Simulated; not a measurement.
# Bismuthene bilayer (AA) in a perpendicular field

Aim: how the bismuthene bilayer (AA) screens a field along its normal, and what the field does to its bands. A positive field points along +c.

Main program and level: unnamed code; plane-wave DFT, PBE-D3(BJ), built-in PAW, in the first sound run; inputs show where later runs differ.

### 1. The structure

The cell holds 4 atoms: 4 Bi. Cell: a = 4.340 Å, b = 4.340 Å, c = 24.480 Å, α = 90.0°, β = 90.0°, γ = 120.0°. Regions: layer 1: bismuthene, 2 atoms (2 Bi); layer 2: bismuthene, 2 atoms (2 Bi). Vacuum lies along c.

### 2. Relaxation

The starting cell is a guess, so the in-plane lattice and the atoms are relaxed first, with the slab cut off from its images along the normal. The program lengthens the vector along the normal by itself, so c and the volume that it reports differ from the typed ones.

Input file input.yaml:

```yaml
crystal:
  lattice:
    - [4.34, 0.0, 0.0]
    - [-2.17, 3.7585502524, 0.0]
    - [0.0, 0.0, 24.48]
  atoms:
    - { symbol: Bi, position: [0.6666666667, 0.3333333333, 0.3676470588] }
    - { symbol: Bi, position: [0.3333333333, 0.6666666667, 0.4387254902] }
    - { symbol: Bi, position: [0.6666666667, 0.3333333333, 0.5612745098] }
    - { symbol: Bi, position: [0.3333333333, 0.6666666667, 0.6323529412] }
  periodic: [true, true, false]
kpoints:
  mp_grid: { grid: [12, 12, 1] }
hamiltonian:
  xc: pbe
  dispersion: d3bj
scf:
  occupations: { method: fermi_dirac, width: 0.05 }
  convergence: { dr2_threshold: 1.0e-09 }
relax:
  f_tol: 0.004
  max_steps: 90
  cell: {}
output:
  write_potential: true
  write_density: true
  volumetric_format: npy
```

Launch:

```sh
$ dft run input.yaml --threads 4 --pin off --max-ram 6144MiB --backend cpu --events-out ev --progress --plain --runs-dir out
```

Numbers of over 12 decimals in the logs are rounded to 6 here.

What it wrote:

```text
Warning: crystal.periodic: the lattice vector that does not repeat stood 0.000° off the slab's normal, 24.480 Å along it as the deck builds it. The run solves the slab on a vector along the normal, 36.760 Å long, with every atom where it was (on the deck's vector they left 18.00 Å outside them, and the widest stretch free of ions among them is 3.00 Å). A fractional position that the run reports is one of the run's ce [...]
Warning: relax.cell: scf.convergence.dr2_threshold = 1e-9 eV is looser than the 1.4728061078e-10 eV advised for a relaxation that steers and ends on the stress (1e-10 eV for each atom of the cell: 4, times the square of relax.cell.stress_2d_tol = 0.05 N/m over 16.5 Å (the atoms' height at the walk's start and 5 Å past either face), 3.034e-2 GPa, over a crystal's default 0.05). What an SCF threshold leaves in a stress goes as its square root, and in the free energy as the threshold itself, and one threshold admits the most on a small cell: [figures from the program's tests cut] Set scf.convergence.dr2_threshold to 1.4728061078e-10 eV or tighter. [rest of the remark cut]
crystal.periodic: the lattice vector that does not repeat stood 0.000° off the slab's normal, 24.480 Å along it as the deck builds it. The run solves the slab on a vector along the normal, 36.760 Å long, with every atom where it was (on the deck's vector they left 18.00 Å outside them, and the widest stretch free of ions among them is 3.00 Å). A fractional position that the run reports is one of the run's cell, which [...]
Engine: dft, aarch64-unknown-linux-gnu
Pseudopotentials: kind: paw
Pseudopotential: Bi, paw, valence charge 15, recommended cutoff 420 eV (normal), Bi.paw
Functional definition: PBE
  parameter kappa = 0.804
  parameter beta = 0.066725
  exchange = pbe_x(kappa = kappa, mu = beta*pi^2/3)
  correlation = pbe_c(beta = beta)
Crystal: 4 atoms, lattice volume = 599.633 Å³
Basis set: ecut = 420 eV, 11829 PW (Γ), exchange–correlation on 60×60×500 points (8 copies of the dense FFT grid, shifted against one another)
Bands: 36, of which v1, the nominal top of the filled ones, is band 30 counted from 1 (29 counted from 0)
Symmetry: 12 space group operations
Space group: P-3m1 (ITA 164), of the structure as read, at distance tolerance 8.4e-5 Å
k-points: 19 of 144
Non-local potential: Bi, projectors of the file, l = 0: 2, l = 1: 2, l = 2: 2, l = 3: 2
PAW form: soft (Blöchl's): semilocal exchange-correlation on the pseudo side does not see the compensation charge
PAW one-centre angular grid: Bi, 590 points (default); XC on 64 Gauss nodes
Initial density: superposition of atomic densities (neutral atoms: chi_scale 0, normalization atom), corrected by the library's trained network
Initial wavefunctions: pseudopotential atomic-orbital guess
Functional: x = pbe(κ = 0.804, μ = 0.219515), c = pbe(β = 0.066725)
SCF iter   1: F=—  HF=-49587.070886 eV  |F-HF|=—  |Δ(HF+E_count)|=         —  Δρ=6.79e-4  dr2=9.36e-3  ethr=1.77e-3  ⟨swp⟩=15.0  Hψ=4653  notcnv=0
preconditioner: auto → LDOS  [insulator: Δε(μ)=0.269 eV  Ē_g=7.622 eV  σ=0.050 eV  W_gap=0.80  n_scr=74 (ndim 8)  ℏωp=6.8 eV  f_vac=0.711  D(μ)=0.12/eV (n_scr^D=2)  ε∞_Penn≈1.8  β→1.0]
SCF iter   2: F=—  HF=-49587.084466 eV  |F-HF|=—  |Δ(HF+E_count)|=   1.36e-2  Δρ=1.10e-3  dr2=9.97e-2  ethr=1.56e-5  ⟨swp⟩=3.5  Hψ=1746  notcnv=0  defer=13
SCF iter   3: F=—  HF=-49587.074647 eV  |F-HF|=—  |Δ(HF+E_count)|=   9.82e-3  Δρ=3.04e-4  dr2=5.73e-3  ethr=1.56e-5  ⟨swp⟩=3.2  Hψ=1486  notcnv=0  defer=13
SCF iter   4: F=—  HF=-49587.074048 eV  |F-HF|=—  |Δ(HF+E_count)|=   5.99e-4  Δρ=6.00e-5  dr2=4.47e-5  ethr=9.55e-6  ⟨swp⟩=2.3  Hψ=816  notcnv=0  defer=13
SCF iter   5: F=—  HF=-49587.074024 eV  |F-HF|=—  |Δ(HF+E_count)|=   2.36e-5  Δρ=1.35e-5  dr2=5.19e-6  ethr=7.45e-8  ⟨swp⟩=3.9  Hψ=1813  notcnv=0  defer=13
SCF iter   6: F=—  HF=-49587.074089 eV  |F-HF|=—  |Δ(HF+E_count)|=   6.48e-5  Δρ=3.30e-6  dr2=1.06e-7  ethr=8.65e-9  ⟨swp⟩=2.8  Hψ=1106  notcnv=0  defer=11
SCF iter   7: F=—  HF=-49587.074089 eV  |F-HF|=—  |Δ(HF+E_count)|=   6.05e-8  Δρ=8.38e-7  dr2=9.36e-9  ethr=1.77e-10  ⟨swp⟩=3.2  Hψ=1506  notcnv=0  defer=11
SCF iter   8: F=-49587.074089 eV  HF=-49587.074089 eV  |F-HF|=2.52e-9  |Δ(HF+E_count)|=   1.83e-8  Δρ=2.46e-7  dr2=4.55e-10  ethr=1.67e-12  ⟨swp⟩=12.6  Hψ=5846  notcnv=0
SCF 1 converged in 8 iterations: F = -49587.074089 eV  dr2 = 4.55e-10
  greatest PAW one-centre occupation: 0.987 electrons in one spin orbital (limit 2), on the Bi atom at site 2 (counted from 0), in its partial waves of l = 2
relax step   1: F+E_penalty+E_count = -49587.07408891 eV  Δ(F+E_penalty+E_count) = +0.000e0 eV  max|allowed force component| = 9.492e-2 eV/Å  Δτ_max = 0.0000 Å  P = -0.774 N/m  Ω = 599.633 Å³  fix = [c, alpha, beta]  reactions: c +0.000 N/m  (8 SCF iters, accepted)
Crystal: 4 atoms, lattice volume = 592.118 Å³
Basis set: ecut = 420 eV, 11493 PW (Γ), exchange–correlation on 60×60×500 points (8 copies of the dense FFT grid, shifted against one another)
Initial density: handed on by an earlier stage of this run
Initial wavefunctions: those handed on with the density
iter 1 solved again at ethr=2.26e-5 eV; its pass at ethr=3.10e-3 eV (dr2=1.35e-2 eV) is discarded
SCF iter   1: F=—  HF=-49587.078164 eV  |F-HF|=—  |Δ(HF+E_count)|=         —  Δρ=1.80e-3  dr2=1.52e-2  ethr=2.26e-5  ⟨swp⟩=3.1  Hψ=4773  notcnv=0
preconditioner: auto → LDOS  [insulator: Δε(μ)=0.242 eV  Ē_g=7.726 eV  σ=0.050 eV  W_gap=0.75  n_scr=74 (ndim 8)  ℏωp=6.8 eV  f_vac=0.716  D(μ)=0.18/eV (n_scr^D=2)  ε∞_Penn≈1.8  β→1.0]
SCF iter   2: F=—  HF=-49587.084039 eV  |F-HF|=—  |Δ(HF+E_count)|=   5.88e-3  Δρ=8.91e-4  dr2=6.00e-2  ethr=2.26e-5  ⟨swp⟩=3.9  Hψ=1581  notcnv=0  recentre
SCF iter   3: F=—  HF=-49587.079061 eV  |F-HF|=—  |Δ(HF+E_count)|=   4.98e-3  Δρ=9.05e-4  dr2=1.91e-2  ethr=2.26e-5  ⟨swp⟩=3.8  Hψ=1402  notcnv=0
SCF iter   4: F=—  HF=-49587.077412 eV  |F-HF|=—  |Δ(HF+E_count)|=   1.65e-3  Δρ=9.41e-5  dr2=6.51e-5  ethr=2.26e-5  ⟨swp⟩=2.1  Hψ=785  notcnv=0
SCF iter   5: F=—  HF=-49587.077401 eV  |F-HF|=—  |Δ(HF+E_count)|=   1.05e-5  Δρ=1.68e-5  dr2=5.90e-6  ethr=1.09e-7  ⟨swp⟩=3.5  Hψ=1435  notcnv=0
SCF iter   6: F=—  HF=-49587.077423 eV  |F-HF|=—  |Δ(HF+E_count)|=   2.15e-5  Δρ=7.47e-6  dr2=4.24e-7  ethr=9.84e-9  ⟨swp⟩=3.5  Hψ=1311  notcnv=0
SCF iter   7: F=—  HF=-49587.077478 eV  |F-HF|=—  |Δ(HF+E_count)|=   5.51e-5  Δρ=1.31e-6  dr2=2.61e-8  ethr=7.06e-10  ⟨swp⟩=3.1  Hψ=1375  notcnv=0
SCF iter   8: F=—  HF=-49587.077478 eV  |F-HF|=—  |Δ(HF+E_count)|=   1.86e-8  Δρ=4.37e-7  dr2=3.05e-9  ethr=4.35e-11  ⟨swp⟩=3.1  Hψ=1335  notcnv=0
SCF iter   9: F=-49587.077478 eV  HF=-49587.077478 eV  |F-HF|=2.18e-10  |Δ(HF+E_count)|=   1.59e-9  Δρ=1.03e-7  dr2=8.84e-11  ethr=1.67e-12  ⟨swp⟩=12.0  Hψ=5531  notcnv=0
SCF 2 converged in 9 iterations: F = -49587.077478 eV  dr2 = 8.84e-11
relax step   2: F+E_penalty+E_count = -49587.07747814 eV  Δ(F+E_penalty+E_count) = -3.389e-3 eV  max|allowed force component| = 1.313e-1 eV/Å  Δτ_max = 0.0901 Å  P = +0.080 N/m  Ω = 592.118 Å³  energy of the carried Pulay correction = +3.235e-4 eV  fix = [c, alpha, beta]  reactions: c +0.000 N/m  (9 SCF iters, accepted)
Crystal: 4 atoms, lattice volume = 589.629 Å³
Basis set: ecut = 420 eV, 11481 PW (Γ), exchange–correlation on 60×60×500 points (8 copies of the dense FFT grid, shifted against one another)
iter 1 solved again at ethr=1.03e-5 eV; its pass at ethr=3.10e-3 eV (dr2=6.17e-3 eV) is discarded
SCF iter   1: F=—  HF=-49587.083462 eV  |F-HF|=—  |Δ(HF+E_count)|=         —  Δρ=1.09e-3  dr2=5.36e-3  ethr=1.03e-5  ⟨swp⟩=4.1  Hψ=4918  notcnv=0
preconditioner: auto → LDOS  [insulator: Δε(μ)=0.249 eV  Ē_g=7.675 eV  σ=0.050 eV  W_gap=0.83  n_scr=74 (ndim 8)  ℏωp=6.8 eV  f_vac=0.711  D(μ)=0.15/eV (n_scr^D=2)  ε∞_Penn≈1.8  β→1.0]
SCF iter   2: F=—  HF=-49587.084561 eV  |F-HF|=—  |Δ(HF+E_count)|=   1.10e-3  Δρ=4.73e-4  dr2=1.23e-2  ethr=8.94e-6  ⟨swp⟩=3.2  Hψ=1529  notcnv=0  recentre
SCF iter   3: F=—  HF=-49587.083640 eV  |F-HF|=—  |Δ(HF+E_count)|=   9.21e-4  Δρ=4.67e-4  dr2=6.66e-3  ethr=8.94e-6  ⟨swp⟩=3.3  Hψ=1405  notcnv=0
SCF iter   4: F=—  HF=-49587.083033 eV  |F-HF|=—  |Δ(HF+E_count)|=   6.06e-4  Δρ=6.49e-5  dr2=6.63e-5  ethr=8.94e-6  ⟨swp⟩=2.1  Hψ=756  notcnv=0
SCF iter   5: F=—  HF=-49587.083055 eV  |F-HF|=—  |Δ(HF+E_count)|=   2.20e-5  Δρ=1.31e-5  dr2=1.21e-6  ethr=1.10e-7  ⟨swp⟩=3.1  Hψ=1370  notcnv=0
SCF iter   6: F=—  HF=-49587.083106 eV  |F-HF|=—  |Δ(HF+E_count)|=   5.05e-5  Δρ=4.74e-6  dr2=1.07e-7  ethr=2.02e-9  ⟨swp⟩=3.4  Hψ=1459  notcnv=0
SCF iter   7: F=—  HF=-49587.083106 eV  |F-HF|=—  |Δ(HF+E_count)|=   1.36e-7  Δρ=9.36e-7  dr2=6.73e-9  ethr=1.78e-10  ⟨swp⟩=3.4  Hψ=1436  notcnv=0
SCF iter   8: F=-49587.083106 eV  HF=-49587.083106 eV  |F-HF|=4.66e-10  |Δ(HF+E_count)|=   6.39e-9  Δρ=2.37e-7  dr2=6.63e-10  ethr=1.67e-12  ⟨swp⟩=12.3  Hψ=5839  notcnv=0
SCF 3 converged in 8 iterations: F = -49587.083106 eV  dr2 = 6.63e-10
relax step   3: F+E_penalty+E_count = -49587.08310607 eV  Δ(F+E_penalty+E_count) = -5.628e-3 eV  max|allowed force component| = 3.722e-2 eV/Å  Δτ_max = 0.0604 Å  P = -0.120 N/m  Ω = 589.629 Å³  energy of the carried Pulay correction = +4.315e-4 eV  fix = [c, alpha, beta]  reactions: c -0.000 N/m  (8 SCF iters, accepted)
[...]
relax step   4: F+E_penalty+E_count = -49587.08336017 eV  Δ(F+E_penalty+E_count) = -2.541e-4 eV  max|allowed force component| = 9.958e-3 eV/Å  Δτ_max = 0.0038 Å  P = -0.044 N/m  Ω = 588.977 Å³  energy of the carried Pulay correction = +4.599e-4 eV  fix = [c, alpha, beta]  reactions: c -0.000 N/m  (7 SCF iters, accepted)
[...]
relax step   5: F+E_penalty+E_count = -49587.08342014 eV  Δ(F+E_penalty+E_count) = -5.998e-5 eV  max|allowed force component| = 3.084e-3 eV/Å  Δτ_max = 0.0030 Å  P = -0.002 N/m  Ω = 588.285 Å³  energy of the carried Pulay correction = +4.900e-4 eV  fix = [c, alpha, beta]  reactions: c -0.000 N/m  (7 SCF iters, accepted)
Initial wavefunctions: pseudopotential atomic-orbital guess (no wavefunctions were taken with the density)
iter 1 solved again at ethr=7.30e-8 eV; its pass at ethr=3.10e-3 eV (dr2=4.38e-5 eV) is discarded
SCF iter   1: F=—  HF=-49587.083299 eV  |F-HF|=—  |Δ(HF+E_count)|=         —  Δρ=1.28e-5  dr2=1.82e-7  ethr=7.30e-8  ⟨swp⟩=6.7  Hψ=7696  notcnv=0
SCF iter   2: F=—  HF=-49587.082911 eV  |F-HF|=—  |Δ(HF+E_count)|=   3.88e-4  Δρ=2.74e-6  dr2=2.96e-8  ethr=3.03e-10  ⟨swp⟩=3.8  Hψ=1920  notcnv=0
SCF iter   3: F=—  HF=-49587.082911 eV  |F-HF|=—  |Δ(HF+E_count)|=   8.54e-9  Δρ=9.20e-7  dr2=2.61e-8  ethr=4.94e-11  ⟨swp⟩=2.8  Hψ=1344  notcnv=0
SCF iter   4: F=—  HF=-49587.082911 eV  |F-HF|=—  |Δ(HF+E_count)|=   2.10e-9  Δρ=4.92e-7  dr2=1.09e-8  ethr=4.35e-11  ⟨swp⟩=2.9  Hψ=1088  notcnv=0
SCF iter   5: F=—  HF=-49587.082911 eV  |F-HF|=—  |Δ(HF+E_count)|=  7.71e-10  Δρ=2.11e-7  dr2=1.57e-9  ethr=1.82e-11  ⟨swp⟩=1.7  Hψ=759  notcnv=0
SCF iter   6: F=-49587.082911 eV  HF=-49587.082911 eV  |F-HF|=1.38e-10  |Δ(HF+E_count)|=  1.38e-10  Δρ=4.24e-8  dr2=9.61e-11  ethr=1.67e-12  ⟨swp⟩=16.6  Hψ=6077  notcnv=0
SCF 6 converged in 6 iterations: F = -49587.082911 eV  dr2 = 9.61e-11
relax step   6: F+E_penalty+E_count = -49587.08291114 eV  Δ(F+E_penalty+E_count) = +5.090e-4 eV  max|allowed force component| = 3.044e-3 eV/Å  Δτ_max = 0.0000 Å  P = -0.001 N/m  Ω = 588.285 Å³  fix = [c, alpha, beta]  reactions: c -0.000 N/m  stress off target by 6.98e-4 N/m on what of the cell is left free  SCF on the basis re-selected at this cell (its energy is not comparable with the rows above)  (6 SCF iters)
basis re-selected at this cell: Δ(F+E_penalty+E_count) = +5.090e-4 eV, ΔP = +0.001 N/m vs the last step (what re-selecting the basis moved, of the pressure what is left beyond the Pulay correction that the steps carried, after the strain that the cell walked since its last selection, with what the two solves' SCF thresholds leave and, on support functions, any second-order correction that the steps lacked; it is no m [...]
SCF converged after 6 iterations
Free energy (F): -49587.082911 eV
Harris-Foulkes:  -49587.082911 eV  (|F-HF|=1.38e-10)
Internal energy: -49587.081087 eV  (E = F + TS)
E sigma→0 (E₀):  -49587.081999 eV
Entropy (-TS):   -0.001824 eV (-0.456 meV/atom)
Fermi energy:    -3.868164 eV
--- Per-component energies (eV) ---
  E_band       = -1253.159199
  E_kinetic    = 1209.657791
  E_local      = -133927.112516  (includes V_loc(G=0)·N_el)
  E_nonlocal   = 2236.968608
  E_hartree    = 65473.208643
  E_xc         = -603.380542
  E_vxc        = -574.644414  (∫ρ·V_xc dr)
  E_paw        = -42653.021806  (= ΣΔE_a)
  E_vpaw       = -1144.446246  (= ΣTr[D̂ρ^β])
  E_aug_tail   = -0.001744  (compensation charges beyond the density's cutoff)
  E_ewald      = 58677.857842
  E_disp       = -1.257364  (pairwise vdW)
  E_smearing   = -0.001824  (= −TS)
  E_closure    = 0.000000  (closes the sum)
  Σ components = -49587.082911   (vs F -49587.082911, Δ=0.00e0)
--- Forces (eV/Å), atoms counted from 1 ---
  atom   1  Bi     0.00000000    -0.00000000     0.00304408
  atom   2  Bi     0.00000000     0.00000000    -0.00246421
  atom   3  Bi     0.00000000    -0.00000000     0.00246421
  atom   4  Bi     0.00000000     0.00000000    -0.00304408
  max |Σ_I F_I| component: 2.89e-18 eV/Å
--- 2D stress c σ (N/m, compression-positive) ---
       -0.000698      -0.000000      -0.000000
       -0.000000      -0.000698       0.000000
       -0.000000       0.000000      -0.000000
  P = ½ c Tr σ = -0.0007 N/m
--- Band table (eV; the first three rows and the last of 19) ---
  k-point 0: bands = [... 26 lower, -4.3268, -4.3268, -4.0161, -4.0161, -3.7651, -1.9877, -1.7354, -1.7354, ... 2 higher]
  k-point 1: bands = [... 26 lower, -4.8533, -4.4925, -4.1641, -4.0730, -2.9481, -2.3729, -1.8694, -1.6556, ... 2 higher]
  k-point 2: bands = [... 26 lower, -5.2197, -4.8610, -4.5011, -4.3175, -3.1389, -2.3015, -1.9298, -1.5279, ... 2 higher]
  k-point 18: bands = [... 26 lower, -6.9054, -6.9054, -5.6994, -5.6994, -3.5960, -2.2028, -1.7780, -1.7780, ... 2 higher]
  the weakly bound empty levels are not read free of the cell's end (no_gap_told)
--- Relaxed structure (5 steps of the walk, 5 accepted, 1 SCFs on fresh bases) ---
  F+E_penalty+E_count = -49587.08291114 eV   max|allowed force component| = 3.044e-3 eV/Å   (the final SCF, on the basis selected at the relaxed cell)
  cell:  # Å, volume = 588.2846 Å³
    - [4.298735, 0.0, 0]
    - [-2.149368, 3.722814, 0]
    - [0, 0, 36.760000002304]
  atoms:
    - { symbol: Bi, position: [0.666667, 0.333333, 0.245526] }
    - { symbol: Bi, position: [0.333333, 0.666667, 0.293053] }
    - { symbol: Bi, position: [0.666667, 0.333333, 0.372888] }
    - { symbol: Bi, position: [0.333333, 0.666667, 0.420416] }
```

It took 41 s on 4 threads of Arm Neoverse V2, shared host; peak memory 1.1 GiB; 2.6 min of CPU time.

The steps of the relaxation:

| step | energy less that of the first step (eV) | largest force component (eV/Å) | volume (Å³) |
| --- | --- | --- | --- |
| 1 | 0.0000 | 0.0949 | 599.63 |
| 2 | -0.0034 | 0.1313 | 592.12 |
| 3 | -0.0090 | 0.0372 | 589.63 |
| 4 | -0.0093 | 0.0100 | 588.98 |
| 5 | -0.0093 | 0.0031 | 588.28 |
| 6* | -0.0088 | 0.0030 | 588.28 |

Relaxation steps marked * repeat the geometry before them on a plane-wave basis chosen anew for their cell, so energy and pressure can jump there.

Forces are held to the 12 operations that the run works with; a distortion that breaks them can't arise in this run.

| cell as run | before | after | change |
| --- | --- | --- | --- |
| a (Å) | 4.340 | 4.299 | -1.0 % |
| b (Å) | 4.340 | 4.299 | -1.0 % |

The atoms that moved most (Å, along periodic axes as changes of fractional coordinates times the final cell, across vacuum about the mean position):

| atom | dx | dy | dz | length |
| --- | --- | --- | --- | --- |
| Bi2 | 0.000 | 0.000 | 0.033 | 0.033 |
| Bi3 | 0.000 | 0.000 | -0.033 | 0.033 |
| Bi4 | 0.000 | 0.000 | -0.026 | 0.026 |
| Bi1 | 0.000 | 0.000 | 0.026 | 0.026 |

The relaxed structure:

```xyz
4
Lattice="4.2987 0.0000 0.0000 -2.1494 3.7228 0.0000 0.0000 0.0000 36.7600" Properties=species:S:1:pos:R:3
Bi    2.1494    1.2409    9.0255
Bi    0.0000    2.4819   10.7726
Bi    2.1494    1.2409   13.7074
Bi    0.0000    2.4819   15.4545
```

Numbers from this step:

```
energy at zero smearing : -49587.0820 eV
```

The lattice constant a goes from 4.340 to 4.299 Å.

(Part 1 of 4 ends here.)

[Logs are printed without paths, hosts, clocks, repeated set-up lines and the standing remarks that a program may print on its own settings, such as how far it seeks lower states.]

[Hosts, paths, dates, database ids (printed as entryN), source tags and the programs' standing remarks are cut or masked in the printed files.]

[Maps of the electrostatic potential energy from the program leave out the sawtooth potential of an applied field or a dipole correction, so their vacuum need not be flat; planar profiles and work functions include it.]
